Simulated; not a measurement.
# Which metal contacts 1T-NiS2? The Schottky-Mott estimate

If a metal and one layer of 1T-NiS2 lined up by their vacuum levels alone, the barrier for electrons would be the work function less the affinity, and that for holes the ionisation energy less the work function. What does that give for common contact metals?

How it was computed: unnamed code, plane waves with PAW datasets (the program's set soft_2), PBE. Layers: cell and atoms relaxed with a dispersion term, band edges read against the vacuum level. Here the gap is 0.52 eV, the ionisation energy 5.73 eV and the affinity 5.21 eV. Metals: relaxed slabs of 7 layers at the tabulated experimental lattice constant, Fermi-Dirac smearing of 0.1 eV, Ni with spin. Labels allow 0.1 eV either way.

The runs side by side:

| metal | work function (eV) | barrier for electrons (eV) | barrier for holes (eV) | by the rule |
| --- | --- | --- | --- | --- |
| Sc(0001) | 3.59 | −1.62 | 2.14 | no barrier for electrons |
| Al(111) | 4.03 | −1.18 | 1.70 | no barrier for electrons |
| Hf(0001) | 4.33 | −0.88 | 1.40 | no barrier for electrons |
| Ti(0001) | 4.37 | −0.84 | 1.36 | no barrier for electrons |
| Ag(111) | 4.49 | −0.72 | 1.24 | no barrier for electrons |
| Mo(110) | 4.56 | −0.65 | 1.17 | no barrier for electrons |
| Cu(111) | 4.82 | −0.39 | 0.91 | no barrier for electrons |
| W(110) | 4.84 | −0.37 | 0.89 | no barrier for electrons |
| Ru(0001) | 5.01 | −0.20 | 0.72 | no barrier for electrons |
| Ni(111) | 5.06 | −0.15 | 0.67 | no barrier for electrons |
| Pd(111) | 5.24 | 0.03 | 0.49 | at the conduction edge |
| Au(111) | 5.27 | 0.06 | 0.46 | at the conduction edge |
| Pt(111) | 5.71 | 0.50 | 0.02 | at the valence edge |

**Answer.** By the rule the Fermi level lies over the conduction edge for 10, inside the gap for 3 and under the valence edge for 0 of the 13 metals. The middle of the gap lies 5.47 eV under the vacuum level: metals with a smaller work function favour electrons, those with a larger one holes. Worked for Cu(111): 4.82 − 5.21 = −0.39 eV and 5.73 − 4.82 = 0.91 eV, which add up to the gap, 0.52 eV.

**Limits.** This is the limit without any interaction. A real contact lowers the metal's work function by compressing its electron tail, moves charge and can pin the Fermi level, so barriers at bonded contacts depend far less on the metal; van der Waals contacts come nearer to the rule. The layer is built from a prototype, and its stability was not tested. PBE gaps usually lie under quasiparticle gaps, which makes the two barriers together too small, and a missing barrier can be an artefact of that. Spin-orbit coupling is left out. The table is a selection: not every member that was run is listed.

Wall times in the study that this comes from, which may hold more runs than are used here, on shared hosts:

| run | level | formula | atoms | k-mesh | cutoff | hardware | runs | wall time |
| --- | --- | --- | --- | --- | --- | --- | --- | --- |
| cell relaxation | PBE-D3(BJ) | NiS2 | 3 | 12×12×1 | 420 eV | 2 threads of Arm Neoverse N1 | 1 | 79 s |
| SCF, bands and DOS | PBE-D3(BJ) | NiS2 | 3 | 18×18×1 | 420 eV | 2 threads of Arm Neoverse N1 | 2 | 55 to 59 s each |
| SCF and bands | PBE-D3(BJ) | NiS2 | 3 | 18×18×1 | 420 eV | 2 threads of Arm Neoverse N1 | 4 | 36 to 38 s each |
| relaxation of atoms | PBE-D3(BJ) | NiS2 | 3 | 12×12×1 | 420 eV | 2 threads of Arm Neoverse N1 | 2 | 22 to 25 s each |
| SCF | PBE | Sc | 7 | 14×14×1 | 420 eV to 1350 eV | 2 threads of Intel Xeon 6975P-C (Granite Rapids) | 3 | 40 s to 3.2 min each |
| SCF | LDA | Sc | 7 | 14×14×1 | 420 eV to 1061.2 eV | 2 threads of Intel Xeon 6975P-C (Granite Rapids) | 2 | 42 s to 3.1 min each |
| SCF | PBEsol | Sc | 7 | 14×14×1 | 420 eV | 2 threads of Intel Xeon 6975P-C (Granite Rapids) | 1 | 42 s |
| SCF | RPBE | Sc | 7 | 14×14×1 | 420 eV | 2 threads of Intel Xeon 6975P-C (Granite Rapids) | 1 | 43 s |
| SCF | r2SCAN | Sc | 7 | 14×14×1 | 500 eV | 2 threads of Intel Xeon 6975P-C (Granite Rapids) | 1 | 67 s |
| relaxation of atoms | PBE | Sc | 7 | 14×14×1 | 420 eV | 2 threads of Intel Xeon 6975P-C (Granite Rapids) | 1 | 50 s |
| SCF | PBE | Al | 7 | 16×16×1 | 420 eV to 570 eV | 2 threads of Arm Neoverse V2 | 3 | 8.6 to 12 s each |
| SCF | LDA | Al | 7 | 16×16×1 | 420 eV to 598.7 eV | 2 threads of Arm Neoverse V2 | 2 | 8.1 to 12 s each |
| SCF | PBEsol | Al | 7 | 16×16×1 | 420 eV | 2 threads of Arm Neoverse V2 | 1 | 7.6 s |
| SCF | RPBE | Al | 7 | 16×16×1 | 420 eV | 2 threads of Arm Neoverse V2 | 1 | 7.6 s |
| SCF | r2SCAN | Al | 7 | 16×16×1 | 500 eV | 2 threads of Arm Neoverse V2 | 1 | 16 s |
| relaxation of atoms | PBE | Al | 7 | 16×16×1 | 420 eV | 2 threads of Arm Neoverse V2 | 1 | 13 s |
| SCF | PBE | Hf | 7 | 15×15×1 | 420 eV to 1230 eV | 4 threads of Intel Xeon 6975P-C (Granite Rapids) | 3 | 51 s to 2.9 min each |
| SCF | LDA | Hf | 7 | 15×15×1 | 420 eV to 789.1 eV | 4 threads of Intel Xeon 6975P-C (Granite Rapids) | 2 | 45 to 48 s each |
| SCF | PBEsol | Hf | 7 | 15×15×1 | 420 eV | 4 threads of Intel Xeon 6975P-C (Granite Rapids) | 1 | 49 s |
| SCF | RPBE | Hf | 7 | 15×15×1 | 420 eV | 4 threads of Intel Xeon 6975P-C (Granite Rapids) | 1 | 49 s |
| SCF | r2SCAN | Hf | 7 | 15×15×1 | 500 eV | 4 threads of Intel Xeon 6975P-C (Granite Rapids) | 1 | 85 s |
| relaxation of atoms | PBE | Hf | 7 | 15×15×1 | 420 eV | 4 threads of Intel Xeon 6975P-C (Granite Rapids) | 1 | 2.8 min |
| SCF | PBE, spin-orbit | Hf | 7 | 15×15×1 | 420 eV | 4 threads of Intel Xeon 6975P-C (Granite Rapids) | 1 | 5.3 min |
| SCF | PBE | Ti | 7 | 16×16×1 | 420 eV to 1230 eV | 2 threads of Arm Neoverse N1 | 3 | 63 s to 7.6 min each |
| SCF | LDA | Ti | 7 | 16×16×1 | 420 eV to 1142.9 eV | 2 threads of Arm Neoverse N1 | 2 | 63 s to 6.5 min each |
| SCF | PBEsol | Ti | 7 | 16×16×1 | 420 eV | 2 threads of Arm Neoverse N1 | 1 | 62 s |
| SCF | RPBE | Ti | 7 | 16×16×1 | 420 eV | 2 threads of Arm Neoverse N1 | 1 | 60 s |
| SCF | r2SCAN | Ti | 7 | 16×16×1 | 500 eV | 2 threads of Arm Neoverse N1 | 1 | 2.1 min |
| relaxation of atoms | PBE | Ti | 7 | 16×16×1 | 420 eV | 2 threads of Arm Neoverse N1 | 1 | 3.1 min |
| SCF | PBE | various | 7 | 16×16×1 to 18×18×1 | 420 eV to 1800 eV | 4 threads of Arm Neoverse N1 | 24 | 37 s to 23 min each |
| SCF | LDA | various | 7 | 16×16×1 to 18×18×1 | 420 eV to 1251.7 eV | 4 threads of Arm Neoverse N1 | 16 | 36 s to 5.9 min each |
| SCF | PBEsol | various | 7 | 16×16×1 to 18×18×1 | 420 eV | 4 threads of Arm Neoverse N1 | 8 | 37 s to 1.7 min each |
| SCF | RPBE | various | 7 | 16×16×1 to 18×18×1 | 420 eV | 4 threads of Arm Neoverse N1 | 8 | 36 s to 1.7 min each |
| SCF | r2SCAN | various | 7 | 16×16×1 to 18×18×1 | 500 eV | 4 threads of Arm Neoverse N1 | 8 | 73 s to 3.1 min each |
| relaxation of atoms | PBE | various | 7 | 16×16×1 to 18×18×1 | 420 eV | 4 threads of Arm Neoverse N1 | 8 | 82 s to 4.4 min each |
| SCF | PBE, spin-orbit | various | 7 | 16×16×1 to 17×17×1 | 420 eV | 4 threads of Arm Neoverse N1 | 7 | 4.8 to 13 min each |
| SCF | PBE, spin-polarised | Ni | 7 | 19×19×1 | 420 eV to 1400 eV | 4 threads of Arm Neoverse N1 | 2 | 2.9 to 15 min each |
| SCF | LDA, spin-polarised | Ni | 7 | 19×19×1 | 420 eV to 1333.4 eV | 4 threads of Arm Neoverse N1 | 2 | 3.7 to 14 min each |
| SCF | PBEsol, spin-polarised | Ni | 7 | 19×19×1 | 420 eV | 4 threads of Arm Neoverse N1 | 1 | 2.9 min |
| SCF | RPBE, spin-polarised | Ni | 7 | 19×19×1 | 420 eV | 4 threads of Arm Neoverse N1 | 1 | 2.8 min |
| SCF | r2SCAN, spin-polarised | Ni | 7 | 19×19×1 | 500 eV | 4 threads of Arm Neoverse N1 | 1 | 34 min |
| relaxation of atoms | PBE, spin-polarised | Ni | 7 | 19×19×1 | 420 eV | 4 threads of Arm Neoverse N1 | 1 | 4.9 min |
